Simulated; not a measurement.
## Amorphous C: valence band and core levels

How wide do site differences make the core lines of amorphous C?

Calculated with an electronic-structure code; DFT, PBEsol, plane-wave PAW, default files, scalar-relativistic.

Most raw output is cut from this account.

## (1) Starting point

The cell holds 36 atoms: 36 C. Its edges and angles: a = 6.512 Å, b = 6.512 Å, c = 6.512 Å, α = 90.0°, β = 90.0°, γ = 90.0°. How the cell was made: glass; density 2.6 g/cm³; hottest run set to 3500 K; random start, relaxed, three short dynamics runs, relaxed.

## (2) Dynamics at 3500 K

A short run with the thermostat set to 3500 K, starting from rest and too brief to equilibrate, lets the random network rearrange; the cutoff and mesh are cut down, since only a plausible structure is wanted.

Contents of input.yaml:

```yaml
crystal:
  lattice:
    - [6.5121219206, 0.0, 0.0]
    - [0.0, 6.5121219206, 0.0]
    - [0.0, 0.0, 6.5121219206]
  atoms:
    - { symbol: C, position: [0.31019244, 0.34096598, 0.75364759] }
    - { symbol: C, position: [0.20655126, 0.6764987, 0.69440239] }
    - { symbol: C, position: [0.17760125, -0.02096383, 0.26987471] }
    - { symbol: C, position: [0.55322843, 0.45347769, 0.16487729] }
    - { symbol: C, position: [0.34432571, 0.6423103, 0.50867828] }
    - { symbol: C, position: [0.68247678, 1.00829992, 0.78402924] }
    - { symbol: C, position: [0.45249598, 0.10845574, 0.45113744] }
    - { symbol: C, position: [0.29894926, 0.9306323, 0.47994187] }
[... 24 atom lines left out ...]
    - { symbol: C, position: [0.99721474, 0.91352175, 1.00441209] }
    - { symbol: C, position: [0.23724126, 0.49659251, 0.3919684] }
    - { symbol: C, position: [0.34016685, 0.14048493, 0.24513101] }
    - { symbol: C, position: [0.14772804, 0.80405129, 0.10751903] }
kpoints:
  mp_grid: { grid: [1, 1, 1] }
scf:
  occupations: { method: fermi_dirac, width: 0.1 }
  n_extra_bands: 24
hamiltonian:
  xc: pbesol
  pseudopotentials: { kind: paw }
output:
  forces: true
basis:
  ecutwfc: 320
md:
  timestep: 1.5
  n_steps: 150
  ensemble: nvt_langevin
  temperature: 3500
  seed: 1
```

The run is started by

```sh
dft run input.yaml --threads 8 --pin off --max-ram 40960MiB --backend cuda --events-out ev --progress --plain --runs-dir out
```

Elapsed: 26 s, on 1 × NVIDIA GB200 with 8 threads of Arm Neoverse V2, shared host; peak memory 1 GiB.

The trajectory, sampled:

| time (fs) | T (K) | potential (meV/atom) |
| --- | --- | --- |
| 0.0 | 0 | 0.0 |
| 15.0 | 490 | 53.6 |
| 30.0 | 1041 | 84.7 |
| 45.0 | 1189 | 125.8 |
| 60.0 | 1461 | 172.6 |
| 75.0 | 2147 | 151.8 |
| 90.0 | 2556 | 130.1 |
| 105.0 | 3149 | 116.5 |
| 120.0 | 2946 | 188.8 |
| 135.0 | 2913 | 214.3 |
| 150.0 | 2797 | 256.3 |
| 165.0 | 3049 | 257.8 |
| 180.0 | 3214 | 247.2 |
| 195.0 | 2837 | 290.4 |
| 210.0 | 3195 | 281.9 |
| 225.0 | 3782 | 184.1 |

Mean square displacement at the end: C 0.36 Å².

Positions (Å) and forces (eV/Å) at 225.0 fs:

```xyz
36
Lattice="6.512 0.000 0.000 0.000 6.512 0.000 0.000 0.000 6.512" Properties=species:S:1:pos:R:3:forces:R:3 pbc="T T T"
C     2.109    2.016    5.409    1.787   -3.248    5.538
C     1.046    3.911    4.627   -0.387   -2.860   -0.995
C     0.657   -0.102    1.616    1.121    3.297    0.007
C     2.954    1.881    0.325   -2.274   -0.427   -1.831
C     2.023    3.761    3.513   -3.077   -3.679   -1.861
C     4.565    6.192    4.698    1.475   -2.723    0.070
C     2.785   -0.569    2.431   -0.397    4.930   -2.568
C     2.489    5.101    3.461   -4.414    2.853    5.286
C     4.714    0.229    1.165    4.193    0.594    0.924
C     1.177    5.345    4.370    4.735   -3.713   -4.108
C     3.784    3.033    2.343   -0.589   -0.281   -1.647
C     3.036    4.483    5.697    4.440   -0.693    3.488
C     6.449    2.887    4.391   -0.339    2.814   -4.565
C     2.102    2.192    1.550    2.984   -4.717    1.674
C     3.364    5.402    4.745   -1.740   -0.656   -2.383
C     0.726    1.051    5.239    0.439    2.686   -0.309
C     0.469   -0.318    4.920   -3.483    5.245    2.484
C    -0.319    2.907    2.750    4.700   -0.115    3.399
C     4.029    5.616    2.042    2.404    2.567   -4.118
C    -0.968    2.290    0.514    2.896   -2.213    0.190
C     5.226    2.799    1.831   -2.519    1.507    2.182
C     4.627    1.072    4.994   -1.389    2.869    1.276
C     6.109    0.705    1.406   -6.610    1.989   -1.541
C     4.275    4.438    0.035   -2.318   -2.437    6.091
C     5.747    5.275    5.137   -0.806    7.134    0.434
C     4.519    1.407    0.230   -9.318   -3.934   -0.884
C     6.044    1.920    5.327   -1.523   -0.452   -0.351
C     1.066    4.031    0.857    0.464    0.880   -1.666
C     2.993    2.749    3.581    5.167    1.987   -5.329
C     4.145    4.270    1.581   -0.852   -1.042   -0.594
C     3.286    1.872    4.470    0.019   -2.735    3.952
C     1.772    3.579    5.893    1.181    0.683    0.146
C     5.574    5.052    6.520    0.701    1.125   -1.436
C     1.070    3.179    2.046    2.219    0.723    0.654
C     1.887    0.605    1.866    3.609   -0.778    1.789
C     0.404    5.298    0.949   -2.497   -7.179   -3.399
```

The pair distribution g(r), C–C has structure finer than the step of the table below, so its rows give means over 0.2 Å, whole bins alone (the curve runs from 0.0285 to 4.53 Å). Peaks (Å: height): 1.45: 2.99, 2.59: 1.60, 3.62: 1.22.

From the last frames. Pair distribution g(r), C–C against r; means over each step:

r (Å), pair distribution g(r), C–C and a bar:
```
      1.0       0.00 
      1.2       0.25 ###
      1.4       2.26 ##############################
      1.6       1.47 ###################
      1.8       0.38 #####
      2.0       0.20 ###
      2.2       0.70 #########
      2.4       1.14 ###############
      2.6       1.48 ####################
      2.8       1.04 ##############
      3.0       0.81 ###########
      3.2       0.97 #############
      3.4       0.96 #############
      3.6       1.12 ###############
      3.8       1.11 ###############
      4.0       1.03 ##############
      4.2       0.91 ############
      4.4       0.97 #############
```

Beyond half the shortest lattice vector, 3.3 Å, g(r) counts periodic images.

Numbers from this step:

```
free energy             : -8835.2721 eV
energy at zero smearing : -8835.2056 eV
smearing term TS        : 0.1330 eV
Fermi energy            : 9.040 eV
gap by band count       : 0.4756 eV
symmetry operations     : 1
```

## (3) Dynamics at 1925 K

A short run with the thermostat set to 1925 K, starting from rest and too brief to equilibrate, lets it settle further; the cutoff and mesh are cut down, since only a plausible structure is wanted.

Contents of input.yaml:

```yaml
crystal:
  lattice:
    - [6.5121219206, 0.0, 0.0]
    - [0.0, 6.5121219206, 0.0]
    - [0.0, 0.0, 6.5121219206]
  atoms:
    - { symbol: C, position: [0.3238463703, 0.3095674254, 0.8306156385] }
    - { symbol: C, position: [0.1606338614, 0.6006481641, 0.710446729] }
    - { symbol: C, position: [0.1009003543, -0.0155916887, 0.2481473769] }
    - { symbol: C, position: [0.4536429522, 0.2888424504, 0.0498964384] }
    - { symbol: C, position: [0.3106878807, 0.5775846065, 0.5393880253] }
    - { symbol: C, position: [0.7009731334, 0.9508963108, 0.721400411] }
    - { symbol: C, position: [0.4276822615, -0.0874283957, 0.3732949632] }
    - { symbol: C, position: [0.3822552886, 0.7833557236, 0.5315304836] }
[... 24 atom lines left out ...]
    - { symbol: C, position: [0.8559984931, 0.7758170992, 1.001247802] }
    - { symbol: C, position: [0.1642446715, 0.4881238467, 0.3142098394] }
    - { symbol: C, position: [0.2897831653, 0.0928729418, 0.28655433] }
    - { symbol: C, position: [0.0621132215, 0.8135120039, 0.1456623272] }
kpoints:
  mp_grid: { grid: [1, 1, 1] }
scf:
  occupations: { method: fermi_dirac, width: 0.1 }
  n_extra_bands: 24
hamiltonian:
  xc: pbesol
  pseudopotentials: { kind: paw }
output:
  forces: true
basis:
  ecutwfc: 320
md:
  timestep: 1.5
  n_steps: 120
  ensemble: nvt_langevin
  temperature: 1925
  seed: 1
```

The job ended after 20 s (1 × NVIDIA GB200 with 8 threads; peak memory 1 GiB).

Rows from the run:

| time (fs) | T (K) | potential (meV/atom) |
| --- | --- | --- |
| 0.0 | 0 | 0.0 |
| 12.0 | 1965 | -243.3 |
| 24.0 | 1945 | -209.9 |
| 36.0 | 1968 | -214.8 |
| 48.0 | 1668 | -206.3 |
| 60.0 | 1623 | -192.4 |
| 72.0 | 1721 | -230.5 |
| 84.0 | 1721 | -243.5 |
| 96.0 | 1562 | -198.6 |
| 108.0 | 1863 | -222.7 |
| 120.0 | 1477 | -177.0 |
| 132.0 | 1969 | -217.0 |
| 144.0 | 1788 | -207.7 |
| 156.0 | 1959 | -209.9 |
| 168.0 | 1480 | -178.4 |
| 180.0 | 1714 | -206.0 |

Mean square displacement at the end: C 0.18 Å².

Positions (Å) and forces (eV/Å) at 180.0 fs:

```xyz
36
Lattice="6.512 0.000 0.000 0.000 6.512 0.000 0.000 0.000 6.512" Properties=species:S:1:pos:R:3:forces:R:3 pbc="T T T"
C     1.761    1.727    5.861   -0.164    0.948    0.876
C     1.055    3.841    4.782   -0.092   -2.251    1.019
C     0.591   -0.335    1.163    2.155    1.805    3.854
C     2.501    1.316    0.605    0.353   -2.507    2.251
C     1.913    3.595    3.626   -1.218   -0.157   -4.011
C     4.151    6.216    4.835    2.017   -0.241    0.264
C     2.769   -0.740    2.441    1.483    1.367   -3.881
C     2.079    4.964    3.225   -1.758    0.051    5.515
C     4.789   -0.558    0.852   -0.821    2.564   -1.494
C     1.476    5.304    4.744    0.706    2.967   -1.800
C     3.608    2.849    2.341   -1.554   -5.229    4.244
C     3.259    3.872    5.780    0.153    4.156    0.090
C     6.440    2.968    4.292   -3.890   -0.535    0.469
C     2.313    1.995    1.917   -0.525    0.894   -0.116
C     3.074    5.331    5.184   -1.764   -3.092    0.655
C     0.241    1.119    5.519    4.502   -1.481   -1.814
C     0.386   -0.254    4.985   -3.373    3.226    0.367
C    -0.261    2.765    2.900    0.719    0.390   -0.415
C     3.978    5.293    1.899    1.863   -0.816   -2.157
C    -1.355    1.567    1.132   -0.633   -4.069   -1.730
C     5.032    2.447    2.117    2.850    1.583    4.700
C     4.222    1.177    5.239   -0.839    0.071    1.822
C     5.911    0.319    1.258   -3.192    2.592   -0.984
C     4.539    3.754   -0.006   -2.520   -0.173    1.543
C     5.505    5.693    4.953   -0.370   -1.895    1.185
C     3.945    1.053    0.407    2.915   -1.731   -2.537
C     5.643    1.972    5.193    0.068    1.019   -0.069
C     1.182    3.821    0.747   -1.922    2.190    2.801
C     2.771    2.492    3.788    3.472    1.991   -4.316
C     4.111    3.919    1.623    0.586    1.840   -2.804
C     2.905    1.826    4.937    1.500   -1.613   -2.258
C     1.812    3.347    6.084   -0.474   -2.085   -1.330
C     5.437    4.849    6.232    1.503    2.183    2.559
C     1.243    3.079    2.179   -1.438   -0.418   -0.973
C     2.005    0.124    1.584   -1.675    2.259   -0.086
C     0.293    4.996    0.605    1.379   -5.800   -1.441
```

From the last frames. Pair distribution g(r), C–C against r; read off at these points:

| r (Å) | pair distribution g(r), C–C |
| --- | --- |
| 0.03 | 0 |
| 0.14 | 0 |
| 0.26 | 0 |
| 0.37 | 0 |
| 0.54 | 0 |
| 0.66 | 0 |
| 0.77 | 0 |
| 0.88 | 0 |
| 1.00 | 0 |
| 1.11 | 0 |
| 1.23 | 0.0496 |
| 1.34 | 1.41 |
| 1.45 | 3.38 |
| 1.51 | 3.00 |
| 1.62 | 1.64 |
| 1.74 | 0.468 |
| 1.85 | 0.152 |
| 1.97 | 0.193 |
| 2.08 | 0.155 |
| 2.19 | 0.402 |
| 2.36 | 1.16 |
| 2.48 | 1.47 |
| 2.54 | 1.70 |
| 2.59 | 1.64 |
| 2.71 | 1.44 |
| 2.82 | 1.06 |
| 2.93 | 0.648 |
| 3.05 | 0.977 |
| 3.22 | 0.840 |
| 3.33 | 1.06 |
| 3.45 | 1.06 |
| 3.56 | 0.745 |
| 3.68 | 1.04 |
| 3.79 | 1.07 |
| 3.85 | 1.27 |
| 3.90 | 1.17 |
| 4.02 | 1.06 |
| 4.19 | 0.950 |
| 4.30 | 0.876 |
| 4.42 | 1.04 |
| 4.53 | 0.892 |

Beyond half the shortest lattice vector, 3.3 Å, g(r) counts periodic images.

Numbers from this step:

| Quantity | Value |
| --- | --- |
| free energy | -8842.6892 eV |
| energy at zero smearing | -8842.6682 eV |
| smearing term TS | 0.04214 eV |
| Fermi energy | 8.891 eV |
| gap by band count | 0.8248 eV |

## (4) Dynamics at 300 K

A short run with the thermostat set to 300 K, starting from rest and too brief to equilibrate, lets it settle further; the cutoff and mesh are cut down, since only a plausible structure is wanted.

Contents of input.yaml:

```yaml
crystal:
  lattice:
    - [6.5121219206, 0.0, 0.0]
    - [0.0, 6.5121219206, 0.0]
    - [0.0, 0.0, 6.5121219206]
  atoms:
    - { symbol: C, position: [0.2704197997, 0.265184132, 0.8999669652] }
    - { symbol: C, position: [0.162020808, 0.5897690164, 0.7342762274] }
    - { symbol: C, position: [0.0907565636, -0.051465147, 0.1786338472] }
    - { symbol: C, position: [0.3841046713, 0.2020710325, 0.0928907549] }
    - { symbol: C, position: [0.2937478422, 0.5519999543, 0.5568540456] }
    - { symbol: C, position: [0.6373941452, 0.9545619903, 0.7424166108] }
    - { symbol: C, position: [0.4252157493, -0.1136841184, 0.3747926323] }
    - { symbol: C, position: [0.3193137439, 0.7622602827, 0.4952467085] }
[... 24 atom lines left out ...]
    - { symbol: C, position: [0.8348601775, 0.7446852222, 0.956968334] }
    - { symbol: C, position: [0.1909191044, 0.4728308163, 0.3346664841] }
    - { symbol: C, position: [0.3079422313, 0.0190619005, 0.2431868442] }
    - { symbol: C, position: [0.0450017447, 0.7672571768, 0.0928289393] }
kpoints:
  mp_grid: { grid: [1, 1, 1] }
scf:
  occupations: { method: fermi_dirac, width: 0.1 }
  n_extra_bands: 24
hamiltonian:
  xc: pbesol
  pseudopotentials: { kind: paw }
output:
  forces: true
basis:
  ecutwfc: 320
md:
  timestep: 1.5
  n_steps: 80
  ensemble: nvt_langevin
  temperature: 300
  seed: 1
```

The job ended after 11 s (1 × NVIDIA GB200 with 8 threads; peak memory 1 GiB).

Rows from the run:

| time (fs) | T (K) | potential (meV/atom) |
| --- | --- | --- |
| 0.0 | 0 | 0.0 |
| 9.0 | 1094 | -158.1 |
| 15.0 | 899 | -143.2 |
| 24.0 | 843 | -158.1 |
| 33.0 | 773 | -162.5 |
| 39.0 | 657 | -153.3 |
| 48.0 | 696 | -169.6 |
| 57.0 | 580 | -153.7 |
| 63.0 | 706 | -174.4 |
| 72.0 | 642 | -172.1 |
| 81.0 | 546 | -177.5 |
| 87.0 | 587 | -182.5 |
| 96.0 | 559 | -183.7 |
| 105.0 | 512 | -181.2 |
| 111.0 | 511 | -181.9 |
| 120.0 | 547 | -191.7 |

Mean square displacement at the end: C 0.050 Å².

Positions (Å) and forces (eV/Å) at 120.0 fs:

```xyz
36
Lattice="6.512 0.000 0.000 0.000 6.512 0.000 0.000 0.000 6.512" Properties=species:S:1:pos:R:3:forces:R:3 pbc="T T T"
C     1.849    1.624    5.852   -1.066    2.165   -1.785
C     0.918    3.704    4.754    0.771    0.843    2.078
C     0.482   -0.389    1.614   -1.148    1.425   -0.650
C     2.535    1.087    0.528   -0.272   -0.933    3.298
C     1.867    3.601    3.545   -0.245   -1.632    0.069
C     4.195    6.085    4.862    0.704   -1.112   -0.540
C     2.751   -0.701    2.519    0.714   -0.445   -0.904
C     2.191    5.050    3.567    0.164   -0.922    1.288
C     4.697   -0.512    0.843   -0.898    0.792    2.357
C     1.315    5.325    4.749   -0.320    0.449    0.117
C     3.507    2.539    2.395    0.228   -0.052    1.210
C     3.016    3.997    5.926    2.140    1.739    0.518
C     6.161    2.962    4.338    0.537   -0.355    0.737
C     2.160    1.855    1.907    1.836   -1.972   -1.161
C     2.915    5.228    5.033   -0.262   -0.867    0.444
C     0.348    1.091    5.321    2.098   -1.098    0.825
C     0.246   -0.237    5.024   -0.011   -1.033   -0.693
C    -0.325    2.766    2.931   -0.062   -0.554    0.321
C     3.865    5.255    1.962    1.692   -1.257   -2.770
C    -1.239    1.542    0.927   -2.447    2.083    0.097
C     5.054    2.507    2.043    0.356   -0.185    0.040
C     4.309    1.007    5.211   -2.673    1.173    0.907
C     5.794    0.341    1.405    1.841   -2.000    0.272
C     4.224    3.896    0.147   -2.468   -0.029    0.415
C     5.463    5.486    5.085   -0.877    0.624    0.746
C     4.053    0.762    0.277   -0.765    2.007    0.062
C     5.623    1.831    5.339    0.552    2.046   -0.980
C     0.991    3.766    0.959    1.514   -0.728   -0.872
C     2.952    2.600    3.786    0.086    2.000   -2.033
C     4.069    3.708    1.626   -0.107    1.293    0.975
C     2.967    1.793    4.823    1.480   -2.357    0.814
C     1.672    3.274    6.168   -1.380   -1.003   -1.609
C     5.348    4.950    6.502    0.418   -1.457   -0.289
C     1.199    2.990    2.298   -1.433    0.765   -1.299
C     1.926    0.308    1.831   -0.958    0.402   -1.356
C     0.173    4.868    0.917    0.262    0.185   -0.651
```

The pair distribution g(r), C–C has structure finer than the step of the table below, so its rows give means over 0.2 Å, whole bins alone (the curve runs from 0.0285 to 4.53 Å). Peaks (Å: height): 1.51: 3.59, 2.59: 1.97, 3.96: 1.28.

From the last frames. Table of pair distribution g(r), C–C by r; means over each step:

| r (Å) | pair distribution g(r), C–C |
| --- | --- |
| 1.0 | 0 |
| 1.2 | 0.0533 |
| 1.4 | 1.86 |
| 1.6 | 2.57 |
| 1.8 | 0.119 |
| 2.0 | 0.0563 |
| 2.2 | 0.321 |
| 2.4 | 1.18 |
| 2.6 | 1.80 |
| 2.8 | 1.05 |
| 3.0 | 0.712 |
| 3.2 | 0.834 |
| 3.4 | 1.14 |
| 3.6 | 1.07 |
| 3.8 | 1.09 |
| 4.0 | 1.06 |
| 4.2 | 0.853 |
| 4.4 | 1.01 |

Beyond half the shortest lattice vector, 3.3 Å, g(r) counts periodic images.

Numbers from this step:

- free energy: -8849.5915 eV
- energy at zero smearing: -8849.5865 eV
- smearing term TS: 0.009840 eV
- Fermi energy: 8.857 eV
- gap by band count: 1.139 eV

## (5) Relaxation

The free atoms are relaxed at fixed cell.

The quenched cell is relaxed to a local minimum.

Contents of input.yaml:

```yaml
crystal:
  lattice:
    - [6.5121219206, 0.0, 0.0]
    - [0.0, 6.5121219206, 0.0]
    - [0.0, 0.0, 6.5121219206]
  atoms:
    - { symbol: C, position: [0.2838717281, 0.2493328348, 0.8986868592] }
    - { symbol: C, position: [0.1409741073, 0.5687202622, 0.7299729062] }
    - { symbol: C, position: [0.0739912047, -0.0597194915, 0.247886507] }
    - { symbol: C, position: [0.3893099194, 0.1668924495, 0.0811197644] }
    - { symbol: C, position: [0.2866523161, 0.5528949711, 0.5443374992] }
    - { symbol: C, position: [0.6442411054, 0.9343816723, 0.7466526867] }
    - { symbol: C, position: [0.4224943567, -0.1076706367, 0.386800832] }
    - { symbol: C, position: [0.3365091421, 0.7755011781, 0.5477731381] }
[... 24 atom lines left out ...]
    - { symbol: C, position: [0.8212617002, 0.7601541257, 0.9984694052] }
    - { symbol: C, position: [0.1841058568, 0.4591351546, 0.3528240256] }
    - { symbol: C, position: [0.2957697033, 0.04736836, 0.2811231776] }
    - { symbol: C, position: [0.0265817401, 0.7475789879, 0.1407535515] }
kpoints:
  mp_grid: { grid: [2, 2, 2] }
scf:
  occupations: { method: fermi_dirac, width: 0.03 }
  n_extra_bands: 26
hamiltonian:
  xc: pbesol
  pseudopotentials: { kind: paw }
output:
  forces: true
relax:
  f_tol: 0.05
  max_steps: 60
```

Elapsed: 3.3 s, on 1 × NVIDIA GB200 with 8 threads; peak memory 1.1 GiB.

Relaxation path:

| step | energy less that of the first step (eV) | largest force component (eV/Å) |
| --- | --- | --- |
| 1 | 0.0000 | 3.4695 |
| 3 | -2.2429 | 1.8241 |
| 5 | -2.6882 | 0.2316 |
| 7 | -2.7000 | 0.0673 |
| 8 | -2.7005 | 0.0350 |

The atoms that moved most (Å):

| atom | dx | dy | dz | length |
| --- | --- | --- | --- | --- |
| C20 | -0.045 | 0.152 | -0.142 | 0.213 |
| C9 | -0.040 | 0.113 | 0.128 | 0.175 |
| C3 | -0.012 | 0.087 | -0.136 | 0.162 |
| C25 | -0.024 | 0.073 | 0.127 | 0.148 |
| C24 | -0.086 | 0.079 | 0.080 | 0.142 |
| C16 | 0.105 | -0.053 | 0.077 | 0.140 |
| C27 | 0.042 | 0.013 | 0.128 | 0.136 |
| C7 | -0.034 | -0.085 | -0.096 | 0.133 |

Final coordinates:

```cif
data_structure
_symmetry_space_group_name_H-M 'P 1'
_symmetry_Int_Tables_number 1
_cell_length_a 6.5121
_cell_length_b 6.5121
_cell_length_c 6.5121
_cell_angle_alpha 90.000
_cell_angle_beta 90.000
_cell_angle_gamma 90.000
_cell_volume 276.16
loop_
_atom_site_label
_atom_site_type_symbol
_atom_site_fract_x
_atom_site_fract_y
_atom_site_fract_z
_atom_site_occupancy
C1 C 0.28276 0.26318 0.89590 1
C2 C 0.14563 0.56647 0.73651 1
C3 C 0.07214 0.95361 0.22703 1
C4 C 0.38530 0.17033 0.08932 1
C5 C 0.28363 0.53824 0.54498 1
C6 C 0.64636 0.93213 0.74490 1
C7 C 0.41728 0.87922 0.37208 1
C8 C 0.34022 0.76281 0.54856 1
C9 C 0.71515 0.93883 0.14904 1
C10 C 0.19654 0.80843 0.72256 1
C11 C 0.54526 0.38590 0.37408 1
C12 C 0.46561 0.62060 0.91180 1
C13 C 0.95510 0.44306 0.67148 1
C14 C 0.34092 0.27658 0.28744 1
C15 C 0.45135 0.79261 0.76084 1
C16 C 0.06950 0.15937 0.82889 1
C17 C 0.04041 0.96028 0.77394 1
C18 C 0.95438 0.41295 0.45544 1
C19 C 0.59828 0.80777 0.29698 1
C20 C 0.80289 0.26003 0.12047 1
C21 C 0.77362 0.39033 0.31327 1
C22 C 0.65031 0.15556 0.80754 1
C23 C 0.89414 0.06397 0.20296 1
C24 C 0.63542 0.61041 0.03487 1
C25 C 0.83524 0.85364 0.80041 1
C26 C 0.61236 0.12828 0.04741 1
C27 C 0.86985 0.28319 0.83960 1
C28 C 0.15008 0.57319 0.14129 1
C29 C 0.45696 0.39924 0.57943 1
C30 C 0.62915 0.57511 0.26189 1
C31 C 0.46455 0.27197 0.74110 1
C32 C 0.25086 0.49756 0.93705 1
C33 C 0.81979 0.75547 0.00320 1
C34 C 0.17425 0.45428 0.34491 1
C35 C 0.29049 0.04108 0.26696 1
C36 C 0.02836 0.75005 0.13448 1
```

Numbers from this step:

```
free energy       : -8852.3820 eV
Fermi energy      : 8.875 eV
gap by band count : 0.5566 eV
```

The relaxation ends 75 meV an atom lower, with a largest force component of 0.035 eV/Å.

(Continued in part 2 of 2.)

[Logs are printed without paths, hosts, clocks, repeated set-up lines and the standing remarks that a program may print on its own settings, such as how far it seeks lower states.]

[Hosts, paths, dates, database ids (printed as entryN), source tags and the programs' standing remarks are cut or masked in the printed files.]

[Maps of the electrostatic potential energy from the program leave out the sawtooth potential of an applied field or a dipole correction, so their vacuum need not be flat; work functions include it.]
